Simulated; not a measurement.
# Gap series from Tc(0001) / 4.75 Å vacuum / Tc(0001)

Aim: how fast does the conductance fall with the vacuum gap, starting from Tc(0001) / 4.75 Å vacuum / Tc(0001)?

Main program and level: unnamed code; plane-wave DFT, LDA, PAW files; density and current solved under bias between two reservoirs (Landauer), atoms on ideal sites.

### 1. The structure

The cell holds 24 atoms: 24 Tc. Cell: a = 2.740 Å, b = 2.740 Å, c = 67.128 Å, α = 90.0°, β = 90.0°, γ = 120.0°. It derives from Tc. Regions: left lead, 12 atoms (12 Tc); right lead, 12 atoms (12 Tc). Vacuum lies along c.

### 2. The sweep at 4.75 Å

The density is solved on a 8×8 mesh with one point along the slab's normal, since vacuum closes the cell; the transmission takes a finer 24×24 mesh, because tunnelling weighs small parts of the zone. The current is taken at 300 K, and the energy step of 0.036 eV resolves that Fermi function; the density is filled with the wider smearing of 0.1 eV, which the coarser mesh needs. The outer part of each lead acts as a reservoir.

input.yaml reads:

```yaml
crystal:
  lattice:
    - [2.74, 0.0, 0.0]
    - [-1.37, 2.3729096064, 0.0]
    - [0.0, 0.0, 67.128]
  atoms:
    - { symbol: Tc, position: [0.3333333333, 0.6666666667, 0.1042783935] }
    - { symbol: Tc, position: [0.6666666667, 0.3333333333, 0.137036706] }
    - { symbol: Tc, position: [0.3333333333, 0.6666666667, 0.1697950185] }
    - { symbol: Tc, position: [0.6666666667, 0.3333333333, 0.2025533309] }
    - { symbol: Tc, position: [0.3333333333, 0.6666666667, 0.2353116434] }
    - { symbol: Tc, position: [0.6666666667, 0.3333333333, 0.2680699559] }
    - { symbol: Tc, position: [0.3333333333, 0.6666666667, 0.3008282684] }
    - { symbol: Tc, position: [0.6666666667, 0.3333333333, 0.3335865809] }
    - { symbol: Tc, position: [0.3333333333, 0.6666666667, 0.3663448933] }
    - { symbol: Tc, position: [0.6666666667, 0.3333333333, 0.3991032058] }
    - { symbol: Tc, position: [0.3333333333, 0.6666666667, 0.4318615183] }
    - { symbol: Tc, position: [0.6666666667, 0.3333333333, 0.4646198308] }
    - { symbol: Tc, position: [0.6666666667, 0.3333333333, 0.5353801692] }
    - { symbol: Tc, position: [0.3333333333, 0.6666666667, 0.5681384817] }
    - { symbol: Tc, position: [0.6666666667, 0.3333333333, 0.6008967942] }
    - { symbol: Tc, position: [0.3333333333, 0.6666666667, 0.6336551067] }
    - { symbol: Tc, position: [0.6666666667, 0.3333333333, 0.6664134191] }
    - { symbol: Tc, position: [0.3333333333, 0.6666666667, 0.6991717316] }
    - { symbol: Tc, position: [0.6666666667, 0.3333333333, 0.7319300441] }
    - { symbol: Tc, position: [0.3333333333, 0.6666666667, 0.7646883566] }
    - { symbol: Tc, position: [0.6666666667, 0.3333333333, 0.7974466691] }
    - { symbol: Tc, position: [0.3333333333, 0.6666666667, 0.8302049815] }
    - { symbol: Tc, position: [0.6666666667, 0.3333333333, 0.862963294] }
    - { symbol: Tc, position: [0.3333333333, 0.6666666667, 0.8957216065] }
kpoints:
  mp_grid: { grid: [8, 8, 1] }
hamiltonian:
  xc: lda
scf:
  occupations: { method: fermi_dirac, width: 0.1 }
  max_iter: 80
output:
  current_voltage:
    leads: [[5, 7], [17, 19]]
    bias: [0.6]
    kmesh: [24, 24]
    de: 0.036
    electrode_ends: [11, 12]
  write_potential: true
  write_density: true
  volumetric_format: npy
  elf: true
```

On the command line:

```
dft run input.yaml --threads 4 --pin off --max-ram 15360MiB --backend cpu --events-out ev --progress --plain --runs-dir out
```

Numbers of over 12 decimals in the logs are rounded to 6 here.

The log of the run:

```text
Engine: dft, aarch64-unknown-linux-gnu
Pseudopotentials: kind: paw
Pseudopotential: Tc, paw, valence charge 15, recommended cutoff 500 eV (normal), Tc.paw
Functional definition: SPW92
  exchange = slater_x
  correlation = pw_c
Crystal: 24 atoms, lattice volume = 436.451 Å³
Basis set: ecut = 500 eV, 10769 PW (Γ)
Bands: 216, of which v1, the nominal top of the filled ones, is band 180 counted from 1 (179 counted from 0)
Symmetry: 12 space group operations
Space group: P-6m2 (ITA 187), of the structure as read, at distance tolerance 7.6e-5 Å
k-points: 10 of 64 (time reversal used)
Non-local potential: Tc, projectors of the file, l = 0: 3, l = 1: 3, l = 2: 2, l = 3: 2
PAW form: soft (Blöchl's): semilocal exchange-correlation on the pseudo side does not see the compensation charge
PAW frozen core: Tc, regenerated for the run's functional, and the local potential with it (the file was generated under x = pbe(κ = 0.804, μ = 0.219515), c = pbe(β = 0.066725))
PAW one-centre angular grid: Tc, 590 points (default); XC on 64 Gauss nodes
Initial density: superposition of atomic densities (neutral atoms: chi_scale 0, normalization atom)
Initial wavefunctions: pseudopotential atomic-orbital guess
Functional: x = slater, c = lda
SCF iter   1: F=—  HF=-126755.377787 eV  |F-HF|=—  |Δ(HF+E_count)|=         —  Δρ=6.19e-2  dr2=3.66e2  ethr=3.10e-3  ⟨swp⟩=7.0  Hψ=8316  notcnv=0  defer=2
preconditioner: auto → LDOS  [metal: Δε(μ)=0.017 eV  Ē_g=4.654 eV  σ=0.100 eV  W_gap=0.04  n_scr=56 (ndim 8)  ℏωp=23.0 eV  f_vac=0.176  D(μ)=19.72/eV (n_scr^D=198)  β→1.0]
SCF iter   2: F=—  HF=-126748.132728 eV  |F-HF|=—  |Δ(HF+E_count)|=    7.25e0  Δρ=3.55e-2  dr2=8.55e1  ethr=3.10e-3  ⟨swp⟩=3.7  Hψ=5207  notcnv=0  defer=28
SCF iter   3: F=—  HF=-126745.915421 eV  |F-HF|=—  |Δ(HF+E_count)|=    2.22e0  Δρ=8.07e-3  dr2=3.09e0  ethr=3.10e-3  ⟨swp⟩=3.2  Hψ=3450  notcnv=0  defer=28
SCF iter   4: F=—  HF=-126745.819536 eV  |F-HF|=—  |Δ(HF+E_count)|=   9.59e-2  Δρ=1.89e-3  dr2=6.36e-2  ethr=8.59e-4  ⟨swp⟩=2.4  Hψ=3404  notcnv=0  defer=12
SCF iter   5: F=—  HF=-126745.812565 eV  |F-HF|=—  |Δ(HF+E_count)|=   6.97e-3  Δρ=5.76e-4  dr2=1.55e-2  ethr=1.77e-5  ⟨swp⟩=2.4  Hψ=3078  notcnv=0  defer=12
SCF iter   6: F=—  HF=-126745.812257 eV  |F-HF|=—  |Δ(HF+E_count)|=   3.08e-4  Δρ=1.94e-4  dr2=3.04e-4  ethr=4.31e-6  ⟨swp⟩=1.9  Hψ=2696  notcnv=0  defer=12
SCF iter   7: F=—  HF=-126745.812220 eV  |F-HF|=—  |Δ(HF+E_count)|=   3.76e-5  Δρ=3.76e-5  dr2=2.43e-5  ethr=8.46e-8  ⟨swp⟩=3.0  Hψ=4433  notcnv=0  defer=12
SCF iter   8: F=—  HF=-126745.811837 eV  |F-HF|=—  |Δ(HF+E_count)|=   3.83e-4  Δρ=1.17e-5  dr2=1.79e-6  ethr=6.75e-9  ⟨swp⟩=2.0  Hψ=2935  notcnv=0  defer=12
SCF iter   9: F=-126745.811837 eV  HF=-126745.811837 eV  |F-HF|=6.94e-8  |Δ(HF+E_count)|=   1.06e-7  Δρ=3.55e-6  dr2=9.67e-8  ethr=2.78e-11  ⟨swp⟩=6.9  Hψ=8982  notcnv=0
SCF 1 converged in 9 iterations: F = -126745.811837 eV  dr2 = 9.67e-8
  greatest PAW one-centre occupation: 0.991 electrons in one spin orbital (limit 2), on the Tc atom at site 15 (counted from 0), in its partial waves of l = 0
bias +0 V, iteration  1: dr2 2.39e-1 eV, mean Fermi level 16.3806 eV
bias +0 V, iteration  2: dr2 2.20e-3 eV, mean Fermi level 16.3821 eV
bias +0 V, iteration  3: dr2 7.69e-5 eV, mean Fermi level 16.3824 eV
bias +0 V, iteration  4: dr2 2.17e-6 eV, mean Fermi level 16.3824 eV
bias +0 V, iteration  5: dr2 7.38e-8 eV, mean Fermi level 16.3824 eV
bias +0.6 V, iteration  1: dr2 1.16e3 eV, mean Fermi level 16.3888 eV
bias +0.6 V, iteration  2: dr2 3.13e1 eV, mean Fermi level 16.3800 eV
bias +0.6 V, iteration  3: dr2 2.19e0 eV, mean Fermi level 16.3845 eV
bias +0.6 V, iteration  4: dr2 2.93e-2 eV, mean Fermi level 16.3866 eV
bias +0.6 V, iteration  5: dr2 9.03e-4 eV, mean Fermi level 16.3867 eV
bias +0.6 V, iteration  6: dr2 1.30e-4 eV, mean Fermi level 16.3868 eV
bias +0.6 V, iteration  7: dr2 5.89e-5 eV, mean Fermi level 16.3867 eV
bias +0.6 V, iteration  8: dr2 9.95e-7 eV, mean Fermi level 16.3867 eV
bias +0.6 V, iteration  9: dr2 1.02e-7 eV, mean Fermi level 16.3867 eV
bias +0.6 V, iteration 10: dr2 4.10e-9 eV, mean Fermi level 16.3867 eV
transmission: 280 of 2684 steps passed
transmission: 544 of 2684 steps passed
[...]
transmission: 2684 of 2684 steps passed
WARN: The output density's exchange-correlation potential varies sharply where the density is thin. Do not read a vacuum level from v_tot or v_xc, or from such a field of the output density. On a cell that repeats whose density bears no net charge and no dipole along the vacuum's axis use v_es (v_loc + v_h of the components); under efield.dipole_correction with no amplitude use v_es + v_field, which holds any externa [...]
SCF converged after 9 iterations
Free energy (F): -126745.811837 eV
Harris-Foulkes:  -126745.811837 eV  (|F-HF|=6.94e-8)
Internal energy: -126745.020191 eV  (E = F + TS)
E sigma→0 (E₀):  -126745.416014 eV
Entropy (-TS):   -0.791645 eV (-32.985 meV/atom)
Fermi energy:    16.375324 eV
--- Per-component energies (eV) ---
  E_band       = -3300.538185
  E_kinetic    = 14937.945835
  E_local      = -550287.864333  (includes V_loc(G=0)·N_el)
  E_nonlocal   = 7029.674596
  E_hartree    = 267525.168602
  E_xc         = -5692.726434
  E_vxc        = -7041.968455  (∫ρ·V_xc dr)
  E_paw        = -75929.023520  (= ΣΔE_a)
  E_vpaw       = -2988.795199  (= ΣTr[D̂ρ^β])
  E_aug_tail   = 0.000114  (compensation charges beyond the density's cutoff)
  E_ewald      = 215659.523641
  E_core_change = 12.281307  (= ΣΔE_core)
  E_smearing   = -0.791645  (= −TS)
  E_closure    = -0.000000  (closes the sum)
  Σ components = -126745.811837   (vs F -126745.811837, Δ=0.00e0)
--- Band table (eV; the first three rows and the last of 10) ---
  k-point 0: bands = [... 176 lower, 15.3670, 15.3670, 15.3671, 15.3671, 15.4738, 15.4738, 15.4738, 15.4738, ... 32 higher]
  k-point 1: bands = [... 176 lower, 15.5152, 15.5154, 15.5344, 15.5626, 15.5632, 15.6528, 15.6529, 15.6842, ... 32 higher]
  k-point 2: bands = [... 176 lower, 15.8380, 15.8386, 15.9309, 15.9312, 16.1705, 16.1709, 16.4086, 16.4090, ... 32 higher]
  k-point 9: bands = [... 176 lower, 16.2330, 16.2350, 16.3330, 16.3355, 16.5074, 16.5109, 16.8314, 16.8367, ... 32 higher]
--- Current–voltage curve ---
  leads      : [5, 7] from 7.00 to 31.19 and [17, 19] from 35.94 to 60.13 Å, reservoirs outside 22.39 and 44.73
  electrodes : end at 31.19 and 35.94 Å
  density    : 351 bands, filled at a thermal energy of 1.000e-1 eV; current at 300 K
  bias (V)   current (A)   every other point   every other energy   edges, levels   drop (V)   electrons moved   misfit (meV)   iterations
        +0      0.0000e0            0.0000e0             0.0000e0        0.0000e0     +0.000            0.00e0           54.6   5
      +0.6     4.3561e-6           4.3533e-6            4.3428e-6       1.5831e-7     +0.551           5.05e-3           76.1   10
  At 0 V the conductance is 1.1867e-5 S, 1.8252e14 S/m².
```

Wall time 11 min (4 threads of Arm Neoverse V1, shared host); peak memory 4.9 GiB; 38 min of CPU time.

The column dr2 measures how far the density is from self-consistency, as an energy; F and HF (Harris–Foulkes) agree once it is small.

Numbers from this step:

| Quantity | Value |
| --- | --- |
| free energy | -126745.8118 eV |
| energy at zero smearing | -126745.4160 eV |
| Fermi energy | 16.38 eV |
| conductance at 0 V | 1.83e14 S/m² |
| conductance at 0 V per cell | 0.1532 G₀ |
| current at 0.6 V | 4.36e-6 A |
| voltage drop at 0.6 V | 0.5511 V |
| cell area | 6.502 Å² |
| I/V at the lowest positive bias, per cell | 0.09370 G₀ |

Cell area 6.502 Å². Current through one cell, I against bias:

```
bias (V)  current through one cell, I (μA)
   0.000                                 0
   0.600                              4.36
```

Curves for up to five of the biases; the window between the two Fermi levels is ±V/2. Table of transmission per spin, zone mean by energy, zero at the mean Fermi level; read off at these points:

| energy (eV) | 0 V | 0.6 V |
| --- | --- | --- |
| -0.576 | - | 0.0829 |
| -0.540 | - | 0.0669 |
| -0.504 | - | 0.0714 |
| -0.468 | - | 0.0718 |
| -0.432 | - | 0.0837 |
| -0.360 | - | 0.0941 |
| -0.324 | - | 0.102 |
| -0.288 | 0.117 | 0.124 |
| -0.252 | 0.0882 | 0.160 |
| -0.216 | 0.0897 | 0.109 |
| -0.180 | 0.107 | 0.0998 |
| -0.144 | 0.132 | 0.0804 |
| -0.108 | 0.163 | 0.0908 |
| -0.072 | 0.144 | 0.0816 |
| -0.036 | 0.127 | 0.0720 |
| 0.000 | 0.154 | 0.0642 |
| 0.036 | 0.161 | 0.0516 |
| 0.072 | 0.160 | 0.0699 |
| 0.108 | 0.154 | 0.0894 |
| 0.144 | 0.161 | 0.0992 |
| 0.180 | 0.172 | 0.0945 |
| 0.216 | 0.161 | 0.0989 |
| 0.252 | 0.197 | 0.114 |
| 0.288 | 0.191 | 0.127 |
| 0.324 | - | 0.132 |
| 0.360 | - | 0.127 |
| 0.432 | - | 0.120 |
| 0.468 | - | 0.109 |
| 0.504 | - | 0.106 |
| 0.540 | - | 0.131 |
| 0.576 | - | 0.139 |

The open channels of the leads at 0 V, zone mean by energy, zero at the Fermi level:

| energy (eV) | channels left | channels right |
| --- | --- | --- |
| -0.288 | 1.58 | 1.58 |
| -0.252 | 1.52 | 1.52 |
| -0.216 | 1.51 | 1.51 |
| -0.180 | 1.49 | 1.49 |
| -0.144 | 1.52 | 1.52 |
| -0.108 | 1.52 | 1.52 |
| -0.072 | 1.46 | 1.46 |
| -0.036 | 1.45 | 1.45 |
| 0.000 | 1.42 | 1.42 |
| 0.036 | 1.46 | 1.46 |
| 0.072 | 1.44 | 1.44 |
| 0.108 | 1.46 | 1.46 |
| 0.144 | 1.51 | 1.51 |
| 0.180 | 1.47 | 1.47 |
| 0.216 | 1.39 | 1.39 |
| 0.252 | 1.43 | 1.43 |
| 0.288 | 1.46 | 1.46 |

Hartree potential energy less that at 0 V, planar mean, 0.6 V against z:

| z (Å) | Hartree potential energy less that at 0 V, planar mean, 0.6 V (eV) |
| --- | --- |
| 2 | 0.121 |
| 4 | 0.236 |
| 6 | 0.306 |
| 8 | 0.304 |
| 10 | 0.304 |
| 12 | 0.304 |
| 14 | 0.301 |
| 16 | 0.300 |
| 18 | 0.293 |
| 20 | 0.289 |
| 22 | 0.284 |
| 24 | 0.268 |
| 26 | 0.267 |
| 28 | 0.247 |
| 30 | 0.238 |
| 32 | 0.209 |
| 34 | -0.120 |
| 36 | -0.236 |
| 38 | -0.266 |
| 40 | -0.262 |
| 42 | -0.270 |
| 44 | -0.275 |
| 46 | -0.278 |
| 48 | -0.280 |
| 50 | -0.286 |
| 52 | -0.291 |
| 54 | -0.294 |
| 56 | -0.295 |
| 58 | -0.296 |
| 60 | -0.296 |
| 62 | -0.280 |
| 64 | -0.178 |
| 66 | -0.0618 |

ELF in the ca plane at fractional y = 0.333, with atoms of Tc within 0.2 Å of it. It is the smooth field of the valence electrons, not physical close to the nuclei.

Ten even steps from '0' (0.00) to '9' (0.72), each cell a mean:
```
98534333343698534333343699634333333321000000
79844434444988844444444988944444555421000000
47944544545956944544545966953445665431000000
99844433444999844433444999944434454421000000
87434343343577434333343577534334333221000000
43343465334343343455334343343356422211000000
34443476334444443466434443443467522110000000
43343355333344343355333344343355422211000000
```
Columns run along c (16.0 Å, from fractional 0.73 to 0.97 of the cell), rows up along a (2.7 Å). Atoms in or near the plane, at fractional coordinates: Tc at (0.73, 0.67), Tc at (0.80, 0.67), Tc at (0.86, 0.67).

Valence density in the ca plane at fractional y = 0.333, with atoms of Tc within 0.2 Å of it. It is the smooth field of the valence electrons, not physical close to the nuclei.

Values in e/Å³, 5 rows by 16 columns, each cell a mean:
```
3.8 0.5 0.4 0.5 3.9 1.3 0.4 0.4 2.3 3.1 0.4 0.4 0.1 0.0 0.0 0.0
6.3 0.6 0.3 0.7 6.5 2.6 0.3 0.3 4.1 5.2 0.4 0.3 0.1 0.0 0.0 0.0
3.7 0.5 0.5 0.5 3.7 1.3 0.4 0.4 2.2 3.0 0.4 0.5 0.1 0.0 0.0 0.0
0.6 0.4 1.2 0.4 0.6 0.4 1.0 0.7 0.4 0.5 0.5 1.1 0.1 0.0 0.0 0.0
0.5 0.4 1.2 0.4 0.5 0.4 0.9 0.7 0.4 0.5 0.5 1.1 0.1 0.0 0.0 0.0
```
Columns run along c (16.0 Å, from fractional 0.73 to 0.97 of the cell), rows up along a (2.7 Å). Atoms in or near the plane, at fractional coordinates: Tc at (0.73, 0.67), Tc at (0.80, 0.67), Tc at (0.86, 0.67).

Electrostatic potential energy in the ca plane at fractional y = 0.333, with atoms of Tc within 0.2 Å of it. With pseudopotentials it is smooth inside the atoms' cores, unlike the true potential.

Ten even steps from '0' (-112 eV) to '9' (21 eV), each cell a mean:
```
45899999999755799999999755799999999999999999
01589999998300589999998400489999999999999999
00489999998200389999998300389999999999999999
01689999998411589999998511589999999999999999
67899988999866899988999866899988999999999999
89999878899999999878899999999887899999999999
99999877899999999877899999999877899999999999
88999888999988999888899988999888899999999999
```
Columns run along c (16.0 Å, from fractional 0.73 to 0.97 of the cell; values clipped at the 3rd and 97th percentile), rows up along a (2.7 Å). Atoms in or near the plane, at fractional coordinates: Tc at (0.73, 0.67), Tc at (0.80, 0.67), Tc at (0.86, 0.67).

I/V at 0.6 V is 0.09370 G0 per cell. The conductance at 0 V is 1.6 times that: the 0 V transmission averaged over ±0.3 eV is 0.15; the step from there to 0.094 is the change of the transmission under bias.

By hand: at 0.6 V the transmission averages 0.0956 per spin between −V/2 and V/2, so I ≈ G0 T V = 7.748×10⁻⁵ S × 0.0956 × 0.6 V = 4.4e-6 A, against 4.4e-6 A from the program's sum.

### 3. The sweep at 6.5 Å, gap 6.5 A, plane to plane

The gap changes to 6.5 Å.

The cell differs from the one that the last finished run ended in (c 67.128 → 68.878 Å).

input.yaml reads:

```yaml
crystal:
  lattice:
    - [2.74, 0.0, 0.0]
    - [-1.37, 2.3729096064, 0.0]
    - [0.0, 0.0, 68.878]
  atoms:
    - { symbol: Tc, position: [0.3333333333, 0.6666666667, 0.1016289672] }
    - { symbol: Tc, position: [0.6666666667, 0.3333333333, 0.1335549813] }
    - { symbol: Tc, position: [0.3333333333, 0.6666666667, 0.1654809954] }
    - { symbol: Tc, position: [0.6666666667, 0.3333333333, 0.1974070095] }
    - { symbol: Tc, position: [0.3333333333, 0.6666666667, 0.2293330236] }
    - { symbol: Tc, position: [0.6666666667, 0.3333333333, 0.2612590377] }
    - { symbol: Tc, position: [0.3333333333, 0.6666666667, 0.2931850518] }
    - { symbol: Tc, position: [0.6666666667, 0.3333333333, 0.3251110659] }
    - { symbol: Tc, position: [0.3333333333, 0.6666666667, 0.3570370801] }
    - { symbol: Tc, position: [0.6666666667, 0.3333333333, 0.3889630942] }
    - { symbol: Tc, position: [0.3333333333, 0.6666666667, 0.4208891083] }
    - { symbol: Tc, position: [0.6666666667, 0.3333333333, 0.4528151224] }
    - { symbol: Tc, position: [0.6666666667, 0.3333333333, 0.5471848776] }
    - { symbol: Tc, position: [0.3333333333, 0.6666666667, 0.5791108917] }
    - { symbol: Tc, position: [0.6666666667, 0.3333333333, 0.6110369058] }
    - { symbol: Tc, position: [0.3333333333, 0.6666666667, 0.6429629199] }
    - { symbol: Tc, position: [0.6666666667, 0.3333333333, 0.6748889341] }
    - { symbol: Tc, position: [0.3333333333, 0.6666666667, 0.7068149482] }
    - { symbol: Tc, position: [0.6666666667, 0.3333333333, 0.7387409623] }
    - { symbol: Tc, position: [0.3333333333, 0.6666666667, 0.7706669764] }
    - { symbol: Tc, position: [0.6666666667, 0.3333333333, 0.8025929905] }
    - { symbol: Tc, position: [0.3333333333, 0.6666666667, 0.8345190046] }
    - { symbol: Tc, position: [0.6666666667, 0.3333333333, 0.8664450187] }
    - { symbol: Tc, position: [0.3333333333, 0.6666666667, 0.8983710328] }
kpoints:
  mp_grid: { grid: [8, 8, 1] }
hamiltonian:
  xc: lda
scf:
  occupations: { method: fermi_dirac, width: 0.1 }
  max_iter: 80
output:
  current_voltage:
    leads: [[5, 7], [17, 19]]
    bias: [0.6]
    kmesh: [24, 24]
    de: 0.036
    electrode_ends: [11, 12]
  write_potential: true
  write_density: true
  volumetric_format: npy
```

The log of the run:

```text
[...]
Crystal: 24 atoms, lattice volume = 447.829 Å³
Basis set: ecut = 500 eV, 11063 PW (Γ)
Bands: 216, of which v1, the nominal top of the filled ones, is band 180 counted from 1 (179 counted from 0)
Symmetry: 12 space group operations
[...]
k-points: 10 of 64 (time reversal used)
[...]
k-point 2: bands = [... 176 lower, 15.2945, 15.2946, 15.3881, 15.3881, 15.6278, 15.6278, 15.8659, 15.8659, ... 32 higher]
  k-point 9: bands = [... 176 lower, 15.6907, 15.6908, 15.7911, 15.7913, 15.9664, 15.9666, 16.2917, 16.2919, ... 32 higher]
--- Current–voltage curve ---
[...]
electrodes : end at 31.19 and 37.69 Å
  density    : 355 bands, filled at a thermal energy of 1.000e-1 eV; current at 300 K
[...]
At 0 V the conductance is 2.5165e-6 S, 3.8705e13 S/m².
[key lines of the parts left out:]
SCF converged after 10 iterations
Free energy (F): -126745.702817 eV
Fermi energy:    15.832112 eV
```

The job ended after 11 min (4 threads; peak memory 4.7 GiB).

Numbers from this step:

```yaml
free_energy: -126745.7028 eV
energy_at_zero_smearing: -126745.3100 eV
fermi_energy: 15.83 eV
conductance_at_0_v: 3.87e13 S/m²
conductance_at_0_v_per_cell: 0.03248 G₀
current_at_0p6_v: 6.45e-7 A
voltage_drop_at_0p6_v: 0.5914 V
i_v_at_the_lowest_positive_bias_per_cell: 0.01388 G₀
```

Cell area 6.502 Å². Table of current through one cell, I by bias:

```csv
bias (V),"current through one cell, I (μA)"
0.000,0
0.600,0.645
```

I/V at 0.6 V is 0.01388 G0 per cell, against 0.09370 at 4.75 Å. The conductance at 0 V is 2.3 times that: the 0 V transmission averaged over ±0.3 eV is 0.023; the step from there to 0.014 is the change of the transmission under bias.

[end of part 1 of 2]

[Logs are printed without paths, hosts, clocks, repeated set-up lines and the standing remarks that a program may print on its own settings, such as how far it seeks lower states.]

[Hosts, paths, dates, database ids (printed as entryN), source tags and the programs' standing remarks are cut or masked in the printed files.]
